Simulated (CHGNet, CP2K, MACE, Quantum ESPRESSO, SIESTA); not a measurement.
**How strongly do the parts of MoS2 on Mo(110) (39 atoms) bind? Programs compared**

Aim: the interaction energy between the parts of MoS2 on Mo(110) (39 atoms) at a plane-wave level, and what other programs and methods make of it.

Results are calculated, not measured.

### Step 1. The structure

The cell holds 39 atoms (29 Mo and 10 S), with edges of 5.51, 8.41 and 27.18 Å. Recipe: 1 layer(s) of MoS2 at its own lattice constant on a slab of Mo(110) strained in the plane by up to 2.7 % to a common cell of 44 Å^2; gaps of 2.35 Å as starting values, 15 Å of vacuum, lowest layers held; not relaxed, displaced by a Gaussian of 0.01 Å. Lattice constants are starting values near those of PBE. Regions: Mo(110), 24 atoms; MoS2, 15 atoms.

### Step 2. The reference input

Quantum ESPRESSO 7.5: Kohn-Sham DFT, PBE+D3(BJ), SSSP efficiency 1.3.0 pseudopotentials, plane waves. Its input, pw.in, for the unchanged cell:

```
&control
  calculation = 'scf'
  pseudo_dir = './pseudo'
  outdir = './tmp'
  disk_io = 'none'
  tprnfor = .true.
/
&system
  ibrav = 0
  nat = 39
  ntyp = 2
  ecutwfc = 45
  ecutrho = 360
  nosym = .true.
  occupations = 'smearing'
  smearing = 'fd'
  degauss = 0.003675
  vdw_corr = 'dft-d3'
  dftd3_version = 4
  dftd3_threebody = .false.
/
&electrons
  conv_thr = 2.0e-07
  electron_maxstep = 100
  mixing_beta = 0.2
  mixing_mode = 'local-TF'
  diagonalization = 'david'
/
ATOMIC_SPECIES
Mo 95.950 Mo.upf
S 32.060 S.upf
CELL_PARAMETERS angstrom
5.50792 0.00000 0.00000
2.75396 7.95000 0.00000
0.00000 0.00000 27.18337
ATOMIC_POSITIONS crystal
Mo 0.83667 0.66590 0.27571
Mo 0.74751 0.50109 0.35726
Mo 0.83698 0.66571 0.44042
Mo 0.74863 0.50184 0.52174
[... 33 atom lines left out ...]
S 0.93337 0.80106 0.72378
S 0.93480 0.79835 0.60894
K_POINTS automatic
2 1 1 0 0 0
```

```console
$ OMP_NUM_THREADS=1 mpirun -np 4 pw.x -in pw.in > output.txt
```

It took 15 min on 4 MPI ranks of Arm Neoverse V1, shared host; peak memory 4.4 GiB; 58 min of CPU time.

It converged with an r.m.s. force component of 0.50 eV/Å.

### Step 3. Levels of theory

Every level solves the same cells as single points, and levels with atom-centred bases add cells with ghost atoms. CPU time is summed over a level's finished runs, on a host shared with the other runs, so it is rough; the force column is the median over cells of the r.m.s. difference of force components from the reference.

| level | basis or training data | k-points | runs finished | CPU time | peak memory (GiB) | force difference (meV/Å) |
| --- | --- | --- | --- | --- | --- | --- |
| QE, PBE+D3(BJ) | plane waves, SSSP efficiency, 45/360 Ry | 2×1×1 | 7 of 7 | 5.9 h | 4.4 | reference |
| CP2K double zeta, PBE+D3(BJ) | DZVP-UZH, GTH-PBE potentials, 600 Ry | 2×1×1 | 9 of 9 | - | - | 65 |
| CHGNet r2SCAN | trained on r2SCAN plane-wave data | - | 7 of 7 | - | - | 166 |
| MACE MPA-0 medium | trained on PBE(+U) plane-wave data | - | 7 of 7 | - | - | 239 |

The reference's own r.m.s. force component runs from 146 to 909 meV/Å over these cells.

### Step 4. Interaction energy

Whole cell less its two parts, each frozen at its place in the whole and solved in the same cell at the same level, so that each level's energy zero cancels. The face is 43.79 Å²; the nearest atoms of the two parts stand 2.37 Å apart. Counterpoise: each part solved again with the other's basis functions left in place, without its atoms.

```tsv
level	interaction (eV)	per area (meV/Å²)	with counterpoise (meV/Å²)	pairwise dispersion term (meV/Å²)	the rest (meV/Å²)	net force on the upper part, outwards (eV/Å)
QE, PBE+D3(BJ)	-5.647	-129.0	-	-72.3	-56.7	-1.34
CP2K double zeta, PBE+D3(BJ)	-5.450	-124.5	-116.7	-71.8	-52.6	-0.61
CHGNet r2SCAN	-3.815	-87.1	-	-	-	-1.89
MACE MPA-0 medium	-2.366	-54.0	-	-	-	-0.23
```

The rest is the uncorrected interaction less the dispersion term. Worked for the reference: -57410.0945 eV for the whole, less -44777.9036 and -12626.5440 eV for the parts, leaves -5.6469 eV; over 43.79 Å² that is -129.0 meV/Å², or -2.07 J/m².

### Step 5. Moving the upper part

The upper part is moved rigidly along the normal; energies are in meV/Å², less that of the unmoved cell at the same level, with no counterpoise.

```tsv
level	-0.3 Å	+0.4 Å	+1.2 Å	+3 Å
QE, PBE+D3(BJ)	16.78	26.50	76.96	115.83
CP2K double zeta, PBE+D3(BJ)	23.22	21.53	69.75	111.60
CHGNet r2SCAN	2.07	25.91	59.80	85.50
MACE MPA-0 medium	15.85	14.25	46.89	53.14
```

### Step 6. Outcome

With plane waves (PBE+D3(BJ)) the parts bind by 129.0 meV/Å² at this geometry: the dispersion term gives -72.3 and the rest -56.7 meV/Å². The reference's net force on the upper part is 1.3 eV/Å towards the lower one, so its minimum lies at another spacing. CP2K double zeta, PBE+D3(BJ) gives -124.5 meV/Å²; counterpoise takes 7.8 off the binding and leaves -116.7, farther from the reference.

CP2K double zeta, PBE+D3(BJ) shares the reference's dispersion term within 1 meV/Å², so agreement with it tests only the rest. The learned potentials give -87.1 (CHGNet r2SCAN) and -54.0 (MACE MPA-0 medium) meV/Å². They carry no dispersion term, so the fair yardstick is the reference without it, -56.7 meV/Å² (a potential trained on r2SCAN data answers to another functional). CHGNet r2SCAN lies over 10 meV/Å² from it. Among the positions run, the reference is lowest at the unmoved cell, and so are the 3 other levels that ran the same positions.

**Limits.** The parts are frozen, so their deformation isn't counted. Without counterpoise, atom-centred bases tend to overbind, since each part borrows the other's functions; counterpoise can overcorrect a small basis. The parts also feel their periodic images across the vacuum, and no dipole correction is made. No level relaxed the geometry, so these aren't equilibrium binding energies. The cell is under 6 Å thick along one periodic direction, so every atom has periodic images of itself close by, which move with it. The reference isn't exact: its cutoffs and mesh weren't converged further here. The learned potentials mimic data converged in k, so the sampling error of the reference's coarse mesh counts against them here, while programs on the same mesh share it. Spin–orbit coupling is left out. The reference has no spin polarisation, so local moments can't form. Where levels are smeared, the DFT runs use Fermi–Dirac occupations at 580 K (0.05 eV), and energies are free energies.

[Logs are printed without paths, hosts, clocks, repeated set-up lines and the standing remarks that a program may print on its own settings, such as how far it seeks lower states.]

[Hosts, paths, dates, database ids (printed as entryN), source tags and the programs' standing remarks are cut or masked in the printed files.]
